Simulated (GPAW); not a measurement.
# zinc-blende (ZnSe)₁₋ₓ(BeSe)ₓ at x = 0.875: the Se K absorption edge

What does the Se K edge look like in zinc-blende (ZnSe)₁₋ₓ(BeSe)ₓ at x = 0.875?

Main program and level: GPAW 26.7.0; X-ray absorption from dipole matrix elements to empty bands, plane-wave PAW PBE.

This is a report of a sequence of runs, with most program output left out.

## Step 1: Set-up

The cell holds 16 atoms: 7 Be, 8 Se and 1 Zn. Cell: a = 7.361 Å, b = 7.361 Å, c = 7.361 Å, α = 60.0°, β = 60.0°, γ = 60.0°. 16-atom zinc-blende cell, 7 of 8 Zn sites taken by Be at random, lattice constants typed for the ends and interpolated (Vegard).

## Step 2: Relaxation

The cell was built by hand, so its atoms are relaxed first: near-edge features follow bond lengths closely.

File relax.py:

```python
import numpy as np
from ase import Atoms
from ase.parallel import parprint, paropen
from gpaw import GPAW, PW, FermiDirac, Mixer, MixerDif, setup_paths
from ase.optimize import BFGS

atoms = Atoms('BeSeBeSeBeSeBeSeZnSeBeSeBeSeBeSe',
    cell=[[0, 5.205125, 5.205125],
     [5.205125, 0, 5.205125],
     [5.205125, 5.205125, 0]],
    scaled_positions=[[0.999772, 0.999514, 0.999093],
     [0.124224, 0.120356, 0.127364],
     [0.99802, 0.996656, 0.501566],
     [0.125638, 0.126618, 0.624328],
     [0.997744, 0.502325, 0.000181],
     [0.125701, 0.625258, 0.126537],
     [0.00172, 0.499089, 0.499033],
     [0.123775, 0.62786, 0.627095],
     [0.502481, 0.999289, 0.00073],
     [0.620666, 0.127035, 0.122698],
     [0.501733, 0.001342, 0.501457],
     [0.625654, 0.125706, 0.626119],
     [0.501376, 0.500633, 0.001644],
     [0.623022, 0.62735, 0.121683],
     [0.49838, 0.502959, 0.498037],
     [0.623313, 0.622331, 0.622762]],
    pbc=True)
atoms.calc = GPAW(legacy_gpaw=True, mode=PW(400, force_complex_dtype=True), xc='PBE', setups={},
    kpts={'size': (3, 3, 3), 'gamma': True}, occupations=FermiDirac(0.08),
    charge=0, mixer=Mixer(0.1, 5, 50), maxiter=150,
    convergence={'density': 0.0001, 'eigenstates': 1e-6}, txt='relax.txt')
steps = []
opt = BFGS(atoms, logfile='-')
opt.attach(lambda: steps.append([atoms.get_potential_energy(), float(np.linalg.norm(atoms.get_forces(), axis=1).max())]))
done = opt.run(fmax=0.05, steps=30)
out = dict(done=bool(done), steps=steps, frac=atoms.get_scaled_positions().tolist())
import json
with paropen('out.json', 'w') as f:
    json.dump(out, f)
```

Command:

```
OMP_NUM_THREADS=1 mpirun -n 4 gpaw python relax.py
```

Elapsed: 88 s, on 4 MPI ranks of Intel Xeon Platinum 8488C (Sapphire Rapids), shared host; peak memory 0.3 GiB.

In 6 steps the energy fell by 652 meV (energies extrapolated to zero smearing) and the largest force to 0.034 eV/Å. Atom 10 (Se; the text counts from 1, the script from 0) is among those that moved most, by 0.15 Å.

## Step 3: Ground state of the crystal

The ground state comes first: it tells whether the system has a gap, which decides how the excited electron is treated.

File scf.py:

```python
import numpy as np
from ase import Atoms
from ase.parallel import parprint, paropen
from gpaw import GPAW, PW, FermiDirac, Mixer, MixerDif, setup_paths
from gpaw.test import gen
setup_paths.insert(0, '.')
gen('Se', name='nch1s', xcname='PBE', corehole=(1, 0, 0), write_xml=True)
from gpaw.mpi import world
world.barrier()

atoms = Atoms('BeSeBeSeBeSeBeSeZnSeBeSeBeSeBeSe',
    cell=[[0, 5.205125, 5.205125],
     [5.205125, 0, 5.205125],
     [5.205125, 5.205125, 0]],
    scaled_positions=[[0.999083, 0.000219, 0.9994506],
     [0.1040615, 0.1311719, 0.1322033],
     [0.9996213, 0.9997466, 0.5006009],
     [0.1253481, 0.1249392, 0.6246693],
     [0.9998496, 0.4991197, 0.0014976],
     [0.1247682, 0.6251167, 0.1252643],
     [0.9998883, 0.4999846, 0.5003449],
     [0.1239818, 0.6247952, 0.6261494],
     [0.4991451, 0.0008073, 0.0002943],
     [0.6309199, 0.1321176, 0.1318333],
     [0.5005722, 0.000044, 0.5004595],
     [0.6311622, 0.1328931, 0.6052134],
     [0.4997698, 0.5007684, 0.9987313],
     [0.6313715, 0.6058342, 0.1307612],
     [0.4987289, 0.5014303, 0.4988238],
     [0.6250294, 0.6253186, 0.6240495]],
    pbc=True)
atoms.calc = calc = GPAW(legacy_gpaw=True, mode=PW(400, force_complex_dtype=True), xc='PBE', setups={1: 'nch1s'},
    kpts={'size': (3, 3, 3), 'gamma': True}, occupations=FermiDirac(0.05),
    charge=0, mixer=Mixer(0.1, 5, 50), maxiter=150,
    convergence={'density': 0.0001, 'eigenstates': 1e-6}, txt='scf.txt')
energy = atoms.get_potential_energy() + calc.get_reference_energy()
ef = calc.get_fermi_level()
out = dict(energy=energy, fermi=ef, forces=atoms.get_forces().tolist())
parprint(f'all-electron energy {energy:.4f} eV, Fermi level {ef:.4f} eV')
ev = np.array([[calc.get_eigenvalues(k, s) for k in range(len(calc.get_ibz_k_points()))] for s in range(calc.get_number_of_spins())])
out['homo'], out['lumo'], out['counts'] = ev[ev < ef].max(), ev[ev > ef].min(), sorted(set((ev < ef).sum((0, 2)).tolist()))
out['filled'] = (ev[:, 0] < ef).sum(1).tolist()
import json
with paropen('out.json', 'w') as f:
    json.dump(out, f)
```

Command:

```
OMP_NUM_THREADS=1 mpirun -n 4 gpaw python scf.py
```

Elapsed: 26 s, on 4 MPI ranks; peak memory 0.3 GiB.

The mesh shows a gap of 2.58 eV. The excited electron is kept all the same, so that all members of the series, with or without a gap, are treated alike.

## Step 4: Reference energy of the cell

The photon energy needs a difference of total energies, so the cell and mesh of the coming hole run are first run without a hole.

Changes to scf.py since step 3:

```diff
@@ -32,3 +32,3 @@
 atoms.calc = calc = GPAW(legacy_gpaw=True, mode=PW(400, force_complex_dtype=True), xc='PBE', setups={1: 'nch1s'},
-    kpts={'size': (3, 3, 3), 'gamma': True}, occupations=FermiDirac(0.05),
+    kpts={'size': (3, 3, 3), 'gamma': True}, occupations=FermiDirac(0.02),
     charge=0, mixer=Mixer(0.1, 5, 50), maxiter=150,
```

It took 27 s on 4 MPI ranks; peak memory 0.3 GiB.

Reference energy: -580543.958 eV with the cores included.

## Step 5: Spectrum with XCH, Se atom 2

The holes are 7.4 Å apart. In GPAW the data set carries the hole's charge, so charge=0 means a charged cell and charge=-1 a neutral one. The excited electron is kept in the cell, where it fills the lowest empty states and screens the hole. After the field has converged, empty bands are computed with the density fixed and the dipole matrix elements are summed.

The absorber has 3 Be at 2.21 Å and 1 Zn at 2.37 Å (distorted tetrahedral).

File xas.py:

```python
import numpy as np
from ase import Atoms
from ase.parallel import parprint, paropen
from gpaw import GPAW, PW, FermiDirac, Mixer, MixerDif, setup_paths
from gpaw.test import gen
setup_paths.insert(0, '.')
gen('Se', name='fch1s', xcname='PBE', corehole=(1, 0, 1), write_xml=True)
from gpaw.mpi import world
world.barrier()

atoms = Atoms('BeSeBeSeBeSeBeSeZnSeBeSeBeSeBeSe',
    cell=[[0, 5.205125, 5.205125],
     [5.205125, 0, 5.205125],
     [5.205125, 5.205125, 0]],
    scaled_positions=[[0.999083, 0.000219, 0.9994506],
     [0.1040615, 0.1311719, 0.1322033],
     [0.9996213, 0.9997466, 0.5006009],
     [0.1253481, 0.1249392, 0.6246693],
     [0.9998496, 0.4991197, 0.0014976],
     [0.1247682, 0.6251167, 0.1252643],
     [0.9998883, 0.4999846, 0.5003449],
     [0.1239818, 0.6247952, 0.6261494],
     [0.4991451, 0.0008073, 0.0002943],
     [0.6309199, 0.1321176, 0.1318333],
     [0.5005722, 0.000044, 0.5004595],
     [0.6311622, 0.1328931, 0.6052134],
     [0.4997698, 0.5007684, 0.9987313],
     [0.6313715, 0.6058342, 0.1307612],
     [0.4987289, 0.5014303, 0.4988238],
     [0.6250294, 0.6253186, 0.6240495]],
    pbc=True)
atoms.calc = calc = GPAW(legacy_gpaw=True, mode=PW(400, force_complex_dtype=True), xc='PBE', setups={1: 'fch1s'},
    kpts={'size': (3, 3, 3), 'gamma': True}, occupations=FermiDirac(0.04),
    charge=-1, mixer=Mixer(0.1, 5, 50), maxiter=150,
    convergence={'density': 0.0001, 'eigenstates': 1e-6}, txt='scf.txt')
energy = atoms.get_potential_energy() + calc.get_reference_energy()
ef = calc.get_fermi_level()
out = dict(energy=energy, fermi=ef, forces=atoms.get_forces().tolist())
parprint(f'all-electron energy {energy:.4f} eV, Fermi level {ef:.4f} eV')
ev = np.array([[calc.get_eigenvalues(k, s) for k in range(len(calc.get_ibz_k_points()))] for s in range(calc.get_number_of_spins())])
out['homo'], out['lumo'], out['counts'] = ev[ev < ef].max(), ev[ev > ef].min(), sorted(set((ev < ef).sum((0, 2)).tolist()))
out['filled'] = (ev[:, 0] < ef).sum(1).tolist()

from ase.units import Ha
from gpaw.xas import dipole_matrix_elements
nb = int(calc.get_number_of_electrons() / 2) + 145
top, nb = nb, nb + 8 + nb // 12
nscf = calc.fixed_density(kpts={'size': (4, 4, 4), 'gamma': True}, nbands=nb,
    convergence={'bands': top, 'eigenstates': 5e-3}, maxiter=60, txt='nscf.txt')
cell = atoms.cell.array
ops = [cell.T @ U.T @ np.linalg.inv(cell.T) for U in nscf.wfs.kd.symmetry.op_scc]
filled = [37]  # bands filled in the ground state, by spin
E = np.arange(-6, 30, 0.1)
fwhm = np.interp(E, [4, 25], [2.33, 3.5])
Y, X, zero, highest = 0, 0, 1e9, 1e9
for spin in range(nscf.get_number_of_spins()):
    wfs = nscf.wfs
    mine = wfs.bd.get_slice()  # this rank's bands
    A = dipole_matrix_elements(wfs.setups[1])
    eps = np.zeros((wfs.kd.nibzkpts, nb))
    d = np.zeros((3, A.shape[1], wfs.kd.nibzkpts, nb), complex)
    for kpt in wfs.kpt_u:
        if kpt.s == spin and 1 in kpt.P_ani:
            eps[kpt.k, mine] = kpt.eps_n * Ha
            d[:, :, kpt.k, mine] = (kpt.weight * wfs.nspins / 2) ** 0.5 * np.inner(A, kpt.P_ani[1])
    world.sum(eps)
    world.sum(d)
    T = np.einsum('amkn,bmkn->abkn', d, d.conj()).real
    T = sum(np.einsum('ai,ijkn,bj->abkn', R, T, R) for R in ops) / len(ops)
    empty = np.ones_like(eps, bool) & (np.arange(nb) >= filled[spin])
    zero, highest = min(zero, eps[empty].min()), min(highest, eps[:, top - 1].min())
    lines = [(eps, T, empty)] if spin == 0 else lines + [(eps, T, empty)]
for eps, T, empty in lines:
    f = np.einsum('aakn->akn', T).reshape(3, -1)
    x = eps.ravel() - zero
    w = np.interp(x, E, fwhm) / 2.35482
    g = np.exp(-0.5 * ((E[:, None] - x) / w) ** 2) / (w * (2 * np.pi) ** 0.5)
    Y = Y + (f * empty.ravel()) @ g.T
    X = X + (f * ~empty.ravel()) @ g.T
out.update(E=E.round(2).tolist(), xas=Y.tolist(), xes=X.tolist(), zero=zero, valid=highest - zero, nk=len(eps), nb=nb)
for i in range(0, len(E), 10):
    parprint(f'{E[i]:7.2f}', *(f'{v:10.3e}' for v in Y[:, i]))
import json
with paropen('out.json', 'w') as f:
    json.dump(out, f)
```

Command:

```
OMP_NUM_THREADS=1 mpirun -n 4 gpaw python xas.py
```

Wall time 2.5 min (4 MPI ranks); peak memory 0.57 GiB.

The Se K spectrum, Se atom 2, excited-electron core hole (neutral cell) (energy from the bottom of the conduction band, which holds the excited electron; intensity scaled to a mean of 1 over the first 20 eV):

```csv
E (eV),intensity
-2.00,0.00
-1.25,0.01
-0.50,0.07
0.25,0.24
1.00,0.55
1.75,0.91
2.50,1.21
3.25,1.45
4.00,1.58
4.75,1.54
5.50,1.44
6.25,1.41
7.00,1.38
7.75,1.27
8.50,1.16
9.25,1.08
10.00,1.00
10.75,0.92
11.50,0.89
12.25,0.89
13.00,0.88
13.75,0.84
14.50,0.80
15.25,0.76
16.00,0.73
16.75,0.73
17.50,0.74
18.25,0.76
19.00,0.77
19.75,0.77
20.50,0.76
21.25,0.75
22.00,0.74
22.75,0.74
23.50,0.74
24.25,0.76
25.00,0.77
25.75,0.78
26.50,0.78
```

Main maxima below 26 eV (height): 4.2 eV (1.58) and 19.4 eV (0.77). A K edge sees empty p states on the absorber.

The energy difference (zero at 12695 eV) isn't read as a photon energy: for so heavy an absorber the terms left out (the hole's spin, the functional's error) amount to tens of eV or more.

## Step 6: Cell without a hole, the energy reference

The absorbing element, whose data set is made anew, changes for the next run, so it gets a reference energy of its own.

Changes to scf.py since step 4:

```diff
@@ -6,3 +6,3 @@
 setup_paths.insert(0, '.')
-gen('Se', name='nch1s', xcname='PBE', corehole=(1, 0, 0), write_xml=True)
+gen('Zn', name='nch1s', xcname='PBE', corehole=(1, 0, 0), write_xml=True)
 from gpaw.mpi import world
@@ -31,3 +31,3 @@
     pbc=True)
-atoms.calc = calc = GPAW(legacy_gpaw=True, mode=PW(400, force_complex_dtype=True), xc='PBE', setups={1: 'nch1s'},
+atoms.calc = calc = GPAW(legacy_gpaw=True, mode=PW(400, force_complex_dtype=True), xc='PBE', setups={8: 'nch1s'},
     kpts={'size': (3, 3, 3), 'gamma': True}, occupations=FermiDirac(0.02),
```

Command:

```
OMP_NUM_THREADS=1 mpirun -n 4 gpaw python scf.py
```

Wall time 26 s (4 MPI ranks); peak memory 0.29 GiB.

Reference energy: -580543.958 eV with the cores included.

## Step 7: Spectrum with XCH, Zn atom 9

The holes are 7.4 Å apart. The excited electron is kept in the cell, where it fills the lowest empty states and screens the hole. After the field has converged, empty bands are computed with the density fixed and the dipole matrix elements are summed.

The absorber has 4 Se at 2.37 Å (tetrahedral).

Changes to xas.py since step 5:

```diff
@@ -6,3 +6,3 @@
 setup_paths.insert(0, '.')
-gen('Se', name='fch1s', xcname='PBE', corehole=(1, 0, 1), write_xml=True)
+gen('Zn', name='fch1s', xcname='PBE', corehole=(1, 0, 1), write_xml=True)
 from gpaw.mpi import world
@@ -31,3 +31,3 @@
     pbc=True)
-atoms.calc = calc = GPAW(legacy_gpaw=True, mode=PW(400, force_complex_dtype=True), xc='PBE', setups={1: 'fch1s'},
+atoms.calc = calc = GPAW(legacy_gpaw=True, mode=PW(400, force_complex_dtype=True), xc='PBE', setups={8: 'fch1s'},
     kpts={'size': (3, 3, 3), 'gamma': True}, occupations=FermiDirac(0.04),
@@ -53,3 +53,3 @@
 E = np.arange(-6, 30, 0.1)
-fwhm = np.interp(E, [4, 25], [2.33, 3.5])
+fwhm = np.interp(E, [4, 25], [1.67, 3.5])
 Y, X, zero, highest = 0, 0, 1e9, 1e9
@@ -58,3 +58,3 @@
     mine = wfs.bd.get_slice()  # this rank's bands
-    A = dipole_matrix_elements(wfs.setups[1])
+    A = dipole_matrix_elements(wfs.setups[8])
     eps = np.zeros((wfs.kd.nibzkpts, nb))
@@ -62,5 +62,5 @@
     for kpt in wfs.kpt_u:
-        if kpt.s == spin and 1 in kpt.P_ani:
+        if kpt.s == spin and 8 in kpt.P_ani:
             eps[kpt.k, mine] = kpt.eps_n * Ha
-            d[:, :, kpt.k, mine] = (kpt.weight * wfs.nspins / 2) ** 0.5 * np.inner(A, kpt.P_ani[1])
+            d[:, :, kpt.k, mine] = (kpt.weight * wfs.nspins / 2) ** 0.5 * np.inner(A, kpt.P_ani[8])
     world.sum(eps)
```

Command:

```
OMP_NUM_THREADS=1 mpirun -n 4 gpaw python xas.py
```

The job ended after 2.3 min (4 MPI ranks; peak memory 0.56 GiB).

The Zn K spectrum, Zn atom 9, excited-electron core hole (neutral cell) (energy from the bottom of the conduction band, which holds the excited electron; intensity scaled to a mean of 1 over the first 20 eV):

```csv
E (eV),intensity
-2.00,0.00
-1.25,0.00
-0.50,0.03
0.25,0.14
1.00,0.39
1.75,0.69
2.50,1.09
3.25,1.59
4.00,1.80
4.75,1.52
5.50,1.22
6.25,1.08
7.00,1.00
7.75,1.00
8.50,0.90
9.25,0.75
10.00,0.75
10.75,0.85
11.50,1.00
12.25,1.24
13.00,1.44
13.75,1.45
14.50,1.26
15.25,1.04
16.00,0.87
16.75,0.77
17.50,0.69
18.25,0.67
19.00,0.70
19.75,0.74
20.50,0.77
21.25,0.76
22.00,0.75
22.75,0.74
23.50,0.75
24.25,0.78
25.00,0.81
25.75,0.84
26.50,0.86
```

Main maxima below 26 eV (height): 3.8 eV (1.80) and 13.4 eV (1.48). 

The total-energy difference is 9692.94 eV. One term is added: -30.96 eV, since the hole is spin-paired here and a spin-polarised one costs that much less in the free atom (computed apart). The photon energy is then 9661.98 eV. The tabulated edge of the element is 9659 eV. The functional leaves an error of a few eV in such absolute values.

## Step 8: Outcome

```json
{
  "absorber and edge": "Se K, atom 2 of the ground-state input (counted from 1)",
  "surroundings": "3 Be at 2.21 Å and 1 Zn at 2.37 Å (distorted tetrahedral)",
  "highest intensity below 24 eV": "4.2 eV above the zero, height 1.58"
}
```

**Reading.** The Se K edge of atom 2, with 3 Be at 2.21 Å and 1 Zn at 2.37 Å (distorted tetrahedral), has its highest intensity of the first 24 eV at 4.2 eV above the zero, 1.6 times the mean level of the first 20 eV (Gaussian full width 2.33 eV up to 4 eV, rising linearly to 3.5 eV at 25 eV). The script folds with a Gaussian, whereas the core hole's own line is a Lorentzian, so the onset is too steep and the first peak too high. Lifetime broadening is put in by hand, and intensities beyond about 20 eV depend on it and on the partial waves; weight that the partial waves miss at high energy is lost.

[Logs are printed without paths, hosts, clocks, repeated set-up lines and the standing remarks that a program may print on its own settings, such as how far it seeks lower states.]

[Hosts, paths, dates, database ids (printed as entryN), source tags and the programs' standing remarks are cut or masked in the printed files.]

[Lists of maxima count a maximum above −3 eV only where it reaches 4 % of the highest in the window and stands out from its surroundings by 2 % of it (1.5 % where it reaches 55 %); shoulders and weaker maxima are passed over, and of the rest the first, up to two pre-edge ones and the few strongest are named.]
